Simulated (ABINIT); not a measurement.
# WS2 (Tungstenite): the gap under biaxial strain

Aim: the gap of WS2 (Tungstenite) under biaxial strain, by LDA and G0W0.

Calculated with ABINIT 10.8.3; LDA and many-body steps on it, plane waves.

## Step 1: The starting structure

Symmetry: R3m, No. 160, trigonal system. The conventional cell has a = 3.158 Å, b = 3.158 Å, c = 18.490 Å, α = 90.00°, β = 90.00°, γ = 120.00°. Nearest to W lie 6 S at 2.39 Å. S has 3 W at 2.39 Å nearest. S has 3 W at 2.39 Å nearest. Farther neighbours and most contacts between anions are not listed.

Geometry: measured (diffraction), ions relaxed with LDA. The runs that relaxed it are not among those shown. Spin-orbit coupling is left out unless a step names it.

## Step 2: Ground state

This step: ABINIT 10.8.3; DFT, LDA, plane waves, norm-conserving pseudopotentials.

The ground-state density comes first.

Input file run.abi:

```
acell 3*1.0 Angstrom
rprim 
  1.579000000014 0.911636075086 6.163333333296
  -1.579000000014 0.911636075086 6.163333333296
  -0.000000000000 -1.823272150090 6.163333333308
ntypat 2
znucl 74 16
natom 3
typat 1 2 2
xred 
  0.000668781505 0.000668781505 0.000668781505
  0.250102238364 0.250102238364 0.250102238364
  0.417928980131 0.417928980131 0.417928980131
pp_dirpath "pseudos"
pseudos "W.upf, S.upf"
ecut 29
ngkpt 8 8 8
nshiftk 1
shiftk 0 0 0
kptopt 1
chksymbreak 0
nband 18
occopt 1
tolvrs 1e-10
nstep 60
prtwf 0
optforces 0
optstress 0
indata_prefix "in"
outdata_prefix "out"
tmpdata_prefix "tmp"
```

Launch:

```sh
OMP_NUM_THREADS=1 mpirun -n 8 abinit run.abi > log
```

Numbers of over 12 decimals in the logs are rounded to 6 here.

What it wrote:

```text
.Version 10.8.3 of ABINIT. v10.8.2 released Aug 2026.

 Symmetries : space group R3 m (#160); Bravais hR (rhombohedral)
================================================================================
 Values of the parameters that define the memory need of the present run
     intxc =       0    ionmov =       0      iscf =       7    lmnmax =       8
     lnmax =       8     mgfft =      60  mpssoang =       4    mqgrid =    3001
     natom =       3  nloc_mem =       1    nspden =       1   nspinor =       1
[...]
psp_core            :  2.06776639684900E+00
local_psp           : -8.78516848631731E+01
non_local_psp       :  1.57751737882139E+01
total_energy        : -9.81426150146565E+01
total_energy_eV     : -2.67059660435443E+03
band_energy         : -9.19910544892931E+00

== END DATASET(S) ==============================================================
================================================================================

 -outvars: echo values of variables after computation  --------
           etotal     -9.8142615015E+01
            nband          18
             nkpt          65
          spgroup         160
 [... the other variables as echoed above ...]

 Calculation completed.
```

Run time: 90 s. Hardware: 8 MPI ranks of Arm Neoverse N1, shared host; peak memory 0.89 GiB; 12 min of CPU time.

This step gave:

- total energy: -2670.5966 eV
- gap: 1.107 eV
- k of the valence top: 0.5, 0.5, 0.5
- k of the conduction bottom: -0.25, 0.125, 0
- least direct gap: 2.252 eV

The gap is indirect, with the least direct gap 1.14 eV higher.

## Step 3: Empty states on the mesh, 4×4×4 mesh, 59 bands

The sums over transitions need many empty states on a uniform mesh; this step solves for them.

Changes to run.abi since step 2:

```diff
@@ -16,3 +16,3 @@
 ecut 29
-ngkpt 8 8 8
+ngkpt 4 4 4
 nshiftk 1
@@ -21,9 +21,10 @@
 chksymbreak 0
-nband 18
-occopt 1
-tolvrs 1e-10
+iscf -2
+irdden 1
+istwfk *1
+nband 59
+nbdbuf 4
+tolwfr 1e-09
 nstep 60
-prtwf 0
-optforces 0
-optstress 0
+prtvol 0
 indata_prefix "in"
```

What it wrote:

```text
.Version 10.8.3 of ABINIT. v10.8.2 released Aug 2026.

 Symmetries : space group R3 m (#160); Bravais hR (rhombohedral)
[... echo of the input left out ...]
== DATASET  1 ==================================================================
-   mpi_nproc: 8, omp_nthreads: 1 (-1 if OMP is not activated)
-    --> not optimal distribution: autoparal keyword recommended in input file <--

--- !DatasetInfo
iteration_state: {dtset: 1, }
dimensions: {natom: 3, nkpt: 13, mband: 59, nsppol: 1, nspinor: 1, nspden: 1, mpw: 2699, }
cutoff_energies: {ecut:  29.0, pawecutdg:  -1.0, }
[...]
1.36271    1.40666    1.46836    1.46836    1.51661    1.54836    1.56355    1.56355
   1.64772    1.64772    1.68660    1.72046    1.72046    1.73306    1.80290    1.80290
   1.85069    1.89560    1.92888
 prteigrs : prtvol=0 or 1, do not print more k-points.

== END DATASET(S) ==============================================================
================================================================================

 -outvars: echo values of variables after computation  --------
            nband          59
             nkpt          13
          spgroup         160
 [... the other variables as echoed above ...]

 Calculation completed.
```

It took 29 s on 8 MPI ranks; peak memory 0.63 GiB.

This step gave:

| Quantity | Value |
| --- | --- |
| gap | 1.305 eV |
| k of the valence top | 0.5, 0.5, 0.5 |
| k of the conduction bottom | 0.25, 0, 0 |
| least direct gap | 2.252 eV |
| k points computed | 13 |
| lowest point of the top converged band, above the valence top | 37.93 eV |

On this mesh the gap is 1.305 eV. The earlier step found 1.107 eV, so this mesh misses an edge.

## Step 4: Screening, 4×4×4 mesh, 55 bands, screening to 106.1 eV

The RPA dielectric matrix is built and inverted for each q.

This step: RPA screening on LDA, plane waves, norm-conserving pseudopotentials.

Changes to run.abi since step 3:

```diff
@@ -21,10 +21,11 @@
 chksymbreak 0
-iscf -2
-irdden 1
 istwfk *1
-nband 59
-nbdbuf 4
-tolwfr 1e-09
-nstep 60
-prtvol 0
+occopt 1
+irdwfk 1
+optdriver 3
+nband 55
+ecuteps 3.9
+inclvkb 2
+awtr 1
+symchi 1
 indata_prefix "in"
```

What it wrote:

```text
.Version 10.8.3 of ABINIT. v10.8.2 released Aug 2026.

 Symmetries : space group R3 m (#160); Bravais hR (rhombohedral)
[... echo of the input left out ...]
== DATASET  1 ==================================================================
-   mpi_nproc: 8, omp_nthreads: 1 (-1 if OMP is not activated)

--- !DatasetInfo
iteration_state: {dtset: 1, }
dimensions: {natom: 3, nkpt: 13, mband: 55, nsppol: 1, nspinor: 1, nspden: 1, mpw: 2699, }
cutoff_energies: {ecut:  29.0, pawecutdg:  -1.0, }
[...]
--------------------------------------------------------------------------------
[... chi0 elements left out ...]
 For q-point:  0.000010 0.000020 0.000030
  dielectric constant =  10.2605
  dielectric constant without local fields =  11.8331

  Average fulfillment of the sum rule on Im[epsilon] for q-point    1 :     63.24  [%]
[... wings left out ...]
  q-point number  2        q = ( 0.250000, 0.000000, 0.000000) [r.l.u.]
--------------------------------------------------------------------------------
[... chi0 elements left out ...]
  Average fulfillment of the sum rule on Im[epsilon] for q-point    2 :     73.92  [%]

 [... 11 further q-points ...]
```

Elapsed: 1.8 min, on 8 MPI ranks; peak memory 2.7 GiB.

This step gave:

| Property | Result |
| --- | --- |
| ε∞ with local fields, on this mesh, along the program's q direction | 10.26 |
| the same without local fields | 11.83 |
| plasma frequency | 25.95 eV |
| plane waves in the screening matrix | 137 |

Local fields lower ε∞ by 13 %.

## Step 5: G0W0, strain +0 %

The self-energy is evaluated for the states that the input lists, and the levels follow from it, in one-shot runs by the linearised quasiparticle equation.

This step: G0W0 on LDA, plane waves, norm-conserving pseudopotentials.

Changes to run.abi since step 4:

```diff
@@ -24,8 +24,19 @@
 irdwfk 1
-optdriver 3
+optdriver 4
 nband 55
+gwcalctyp 0
+ecutsigx 29
+symsigma 1
+nkptgw 3
+kptgw 
+  0.5000000000 0.5000000000 0.5000000000
+  0.2500000000 0.0000000000 0.0000000000
+  0.0000000000 0.0000000000 0.0000000000
+bdgw 
+  11 15
+  12 15
+  12 15
 ecuteps 3.9
-inclvkb 2
-awtr 1
-symchi 1
+irdscr 1
+ppmodel 1
 indata_prefix "in"
```

What it wrote:

```text
.Version 10.8.3 of ABINIT. v10.8.2 released Aug 2026.

 Symmetries : space group R3 m (#160); Bravais hR (rhombohedral)
[... echo of the input left out ...]
== DATASET  1 ==================================================================
-   mpi_nproc: 8, omp_nthreads: 1 (-1 if OMP is not activated)

--- !DatasetInfo
iteration_state: {dtset: 1, }
dimensions: {natom: 3, nkpt: 13, mband: 55, nsppol: 1, nspinor: 1, nspden: 1, mpw: 2699, }
cutoff_energies: {ecut:  29.0, pawecutdg:  -1.0, }
electrons: {nelect:   2.60000000E+01, charge:   0.00000000E+00, occopt:   1.00000000E+00, tsmear:   1.00000000E-02, }

 SIGMA: Calculation of the GW corrections

 Based on a program developped by R.W. Godby, V. Olevano, G. Onida, and L. Reining.
 Incorporated in ABINIT by V. Olevano, G.-M. Rignanese, and M. Torrent.
.Using double precision arithmetic ; gwpc =  8

[... cell and pseudopotentials left out ...]
--------------------------------------------------------------------------------

 ==== K-mesh for the wavefunctions ====
 Number of points in the irreducible wedge :    13
[... list of points left out ...]
 Together with  6 symmetry operations and time-reversal symmetry
 yields    64 points in the full Brillouin Zone.

 ==== Q-mesh for screening function ====
 Number of points in the irreducible wedge :    13
[... list of points left out ...]
 Together with  6 symmetry operations and time-reversal symmetry
 yields    64 points in the full Brillouin Zone.

 vcoul_init : cutoff-mode = AUXILIARY_FUNCTION
 q-points for optical limit:   1
     1)      0.000010    0.000020    0.000030
 setmesh: FFT mesh size selected  =    60x   60x   60
          total number of points  =       216000

 Number of electrons calculated from density =   26.0000; Expected =   26.0000
 average of density, n =  0.072378
 r_s =    1.4886
 omega_plasma =   25.9513 [eV]

 === KS Band Gaps ===
  >>>> For spin  1
   Minimum direct gap =   2.2518 [eV], located at k-point      :   0.5000  0.5000  0.5000
   Fundamental gap    =   1.3052 [eV], Top of valence bands at :   0.5000  0.5000  0.5000
                                       Bottom of conduction at :   0.2500  0.0000  0.0000
 SIGMA fundamental parameters:
 PLASMON POLE MODEL  1
 number of plane-waves for SigmaX                 2699
 number of plane-waves for SigmaC and W            137
 number of plane-waves for wavefunctions          2699
 number of bands                                    55
 number of independent spin polarizations            1
 number of spinorial components                      1
 number of k-points in IBZ                          13
 number of q-points in IBZ                          13
 number of symmetry operations                       6
 number of k-points in BZ                           64
 number of q-points in BZ                           64
 number of frequencies for dSigma/dE                 9
 frequency step for dSigma/dE [eV]                0.25
 number of omega for Sigma on real axis              0
 max omega for Sigma on real axis  [eV]           0.00
 zcut for avoiding poles [eV]                     0.10

 EPSILON^-1 parameters (SCR file):
 dimension of the eps^-1 matrix on file            137
 dimension of the eps^-1 matrix used               137
 number of plane-waves for wavefunctions          2699
 number of bands                                    55
 number of q-points in IBZ                          13
 number of frequencies                               2
 number of real frequencies                          1
 number of imag frequencies                          1

 matrix elements of self-energy operator (all in [eV])

 Perturbative Calculation

--- !SelfEnergy_ee
iteration_state: {dtset: 1, }
kpoint     : [   0.500,    0.500,    0.500, ]
spin       : 1
KS_gap     :    2.252
QP_gap     :    2.846
Delta_QP_KS:    0.594
data: !SigmaeeData |
     Band     E0 <VxcDFT>   SigX SigC(E0)      Z dSigC/dE  Sig(E)    E-E0       E
       11   6.982 -15.537 -17.675   2.300   0.788  -0.270 -15.409   0.128   7.110
       12   6.982 -15.537 -17.675   2.300   0.788  -0.270 -15.409   0.128   7.110
       13   9.351 -15.618 -16.373   1.166   0.790  -0.266 -15.294   0.325   9.676
[...]
--- !SelfEnergy_ee
iteration_state: {dtset: 1, }
kpoint     : [   0.250,    0.000,    0.000, ]
spin       : 1
KS_gap     :    2.978
QP_gap     :    3.651
Delta_QP_KS:    0.673
data: !SigmaeeData |
     Band     E0 <VxcDFT>   SigX SigC(E0)      Z dSigC/dE  Sig(E)    E-E0       E
[...]
--- !SelfEnergy_ee
iteration_state: {dtset: 1, }
kpoint     : [   0.000,    0.000,    0.000, ]
spin       : 1
KS_gap     :    3.440
QP_gap     :    4.102
Delta_QP_KS:    0.661
data: !SigmaeeData |
     Band     E0 <VxcDFT>   SigX SigC(E0)      Z dSigC/dE  Sig(E)    E-E0       E
[...]
14  11.513 -15.077 -10.404  -3.497   0.793  -0.262 -14.145   0.932  12.445
       15  11.513 -15.077 -10.404  -3.497   0.793  -0.262 -14.145   0.932  12.445

== END DATASET(S) ==============================================================
================================================================================

 -outvars: echo values of variables after computation  --------
           etotal      0.0000000000E+00
            nband          55
             nkpt          13
          spgroup         160
 [... the other variables as echoed above ...]

 Calculation completed.
```

Wall time 16 s (8 MPI ranks); peak memory 2.1 GiB; 2.1 min of CPU time.

This step gave:

- G0W0 gap on the points computed: 1.863 eV
- starting gap on the mesh: 1.305 eV
- k of the valence top: 0.5, 0.5, 0.5
- k of the conduction bottom: 0.25, 0, 0
- Z at the valence top: 0.79
- Z at the conduction bottom: 0.798
- least direct G0W0 gap on the computed points: 2.845 eV

The gap on the mesh goes from 1.31 eV to 1.86 eV, a correction of +0.56 eV. The start differs from the 1.11 eV found before because the two sample other k points.

## Step 6: G0W0, strain -1 %

The cell differs from the one that the last finished run ended in (α 28.4 → 28.2°, β 28.4 → 28.2°, γ 28.4 → 28.2°; other edges change by under 0.2 %).

Input file run.abi:

```
acell 3*1.0 Angstrom
rprim 
  1.563210000014 0.902519714335 6.163333333296
  -1.563210000014 0.902519714335 6.163333333296
  -0.000000000000 -1.805039428589 6.163333333308
ntypat 2
znucl 74 16
natom 3
typat 1 2 2
xred 
  0.000664832016 0.000664832016 0.000664832016
  0.249487308782 0.249487308782 0.249487308782
  0.418547859202 0.418547859202 0.418547859202
pp_dirpath "pseudos"
pseudos "W.upf, S.upf"
ecut 29
ngkpt 4 4 4
nshiftk 1
shiftk 0 0 0
kptopt 1
chksymbreak 0
istwfk *1
occopt 1
irdwfk 1
optdriver 4
nband 54
gwcalctyp 0
ecutsigx 29
symsigma 1
nkptgw 3
kptgw 
  0.5000000000 0.5000000000 0.5000000000
  0.2500000000 0.0000000000 0.0000000000
  0.0000000000 0.0000000000 0.0000000000
bdgw 
  11 15
  12 15
  12 15
ecuteps 3.9
irdscr 1
ppmodel 1
indata_prefix "in"
outdata_prefix "out"
tmpdata_prefix "tmp"
```

What it wrote:

```text
.Version 10.8.3 of ABINIT. v10.8.2 released Aug 2026.

 Symmetries : space group R3 m (#160); Bravais hR (rhombohedral)
[... echo of the input left out ...]
== DATASET  1 ==================================================================
-   mpi_nproc: 8, omp_nthreads: 1 (-1 if OMP is not activated)

--- !DatasetInfo
iteration_state: {dtset: 1, }
dimensions: {natom: 3, nkpt: 13, mband: 54, nsppol: 1, nspinor: 1, nspden: 1, mpw: 2640, }
cutoff_energies: {ecut:  29.0, pawecutdg:  -1.0, }
[...]
Band     E0 <VxcDFT>   SigX SigC(E0)      Z dSigC/dE  Sig(E)    E-E0       E
[...]
14  11.878 -15.110 -10.429  -3.508   0.793  -0.260 -14.180   0.931  12.809
       15  11.878 -15.110 -10.429  -3.508   0.793  -0.260 -14.180   0.931  12.809

== END DATASET(S) ==============================================================
================================================================================

 -outvars: echo values of variables after computation  --------
           etotal      0.0000000000E+00
            nband          54
             nkpt          13
          spgroup         160
 [... the other variables as echoed above ...]

 Calculation completed.
```

Wall time 18 s (8 MPI ranks); peak memory 2.1 GiB.

Numbers from this step:

```
G0W0 gap on the points computed              : 1.882 eV
starting gap on the mesh                     : 1.327 eV
k of the valence top                         : 0.5, 0.5, 0.5
k of the conduction bottom                   : 0.25, 0, 0
least direct G0W0 gap on the computed points : 2.986 eV
```

The gap on the mesh goes from 1.33 eV to 1.88 eV, a correction of +0.56 eV.

Ground state, empty states and screening of this cell were made anew, as for the first cell; those steps are not shown. Geometry: measured (diffraction), biaxial strain, ions relaxed with LDA.

## Step 7: G0W0, strain +1 %

The cell differs from the one that the last finished run ended in (α 28.2 → 28.7°, β 28.2 → 28.7°, γ 28.2 → 28.7°; other edges change by under 0.2 %).

Input file run.abi:

```
acell 3*1.0 Angstrom
rprim 
  1.594790000014 0.920752435837 6.163333333296
  -1.594790000014 0.920752435837 6.163333333296
  -0.000000000000 -1.841504871591 6.163333333308
ntypat 2
znucl 74 16
natom 3
typat 1 2 2
xred 
  0.000666141759 0.000666141759 0.000666141759
  0.250711010833 0.250711010833 0.250711010833
  0.417322847409 0.417322847409 0.417322847409
pp_dirpath "pseudos"
pseudos "W.upf, S.upf"
ecut 29
ngkpt 4 4 4
nshiftk 1
shiftk 0 0 0
kptopt 1
chksymbreak 0
istwfk *1
occopt 1
irdwfk 1
optdriver 4
nband 56
gwcalctyp 0
ecutsigx 29
symsigma 1
nkptgw 3
kptgw 
  0.5000000000 0.5000000000 0.5000000000
  0.2500000000 0.0000000000 0.0000000000
  0.0000000000 0.0000000000 0.0000000000
bdgw 
  11 15
  12 15
  12 15
ecuteps 3.9
irdscr 1
ppmodel 1
indata_prefix "in"
outdata_prefix "out"
tmpdata_prefix "tmp"
```

What it wrote:

```text
.Version 10.8.3 of ABINIT. v10.8.2 released Aug 2026.

 Symmetries : space group R3 m (#160); Bravais hR (rhombohedral)
[... echo of the input left out ...]
== DATASET  1 ==================================================================
-   mpi_nproc: 8, omp_nthreads: 1 (-1 if OMP is not activated)

--- !DatasetInfo
iteration_state: {dtset: 1, }
dimensions: {natom: 3, nkpt: 13, mband: 56, nsppol: 1, nspinor: 1, nspden: 1, mpw: 2771, }
cutoff_energies: {ecut:  29.0, pawecutdg:  -1.0, }
[...]
Band     E0 <VxcDFT>   SigX SigC(E0)      Z dSigC/dE  Sig(E)    E-E0       E
[...]
14  11.160 -15.044 -10.380  -3.490   0.791  -0.264 -14.115   0.930  12.090
       15  11.160 -15.044 -10.380  -3.490   0.791  -0.264 -14.115   0.930  12.090

== END DATASET(S) ==============================================================
================================================================================

 -outvars: echo values of variables after computation  --------
           etotal      0.0000000000E+00
            nband          56
             nkpt          13
          spgroup         160
 [... the other variables as echoed above ...]

 Calculation completed.
```

It took 19 s on 8 MPI ranks; peak memory 2.1 GiB.

Numbers from this step:

```yaml
g0w0_gap_on_the_points_computed: 1.847 eV
starting_gap_on_the_mesh: 1.288 eV
k_of_the_valence_top: 0.5, 0.5, 0.5
k_of_the_conduction_bottom: 0.25, 0, 0
least_direct_g0w0_gap_on_the_computed_points: 2.702 eV
```

The gap on the mesh goes from 1.29 eV to 1.85 eV, a correction of +0.56 eV.

Again on this cell's own states.

[end of part 1 of 2]

[Paths, hosts, dates, memory and timing lines, banners, echoed tables and standing remarks are left out of the program output.]

[Logs are printed without paths, hosts, clocks, repeated set-up lines and the standing remarks that a program may print on its own settings, such as how far it seeks lower states.]

[Runs of the session that timed out or met a known fault of the program may be left out.]

[Hosts, paths, dates, database ids (printed as entryN), source tags and the programs' standing remarks are cut or masked in the printed files.]

[G0W0 gaps are taken among the corrected bands and points alone; a level outside them can change the order at an edge.]

[Where the unnamed code stands beside ABINIT at settings called matched, ABINIT's density can come from a denser mesh and the files from another edition; pairs whose starting gaps differed by over 0.03 eV were left out, so agreement reads better than it is.]
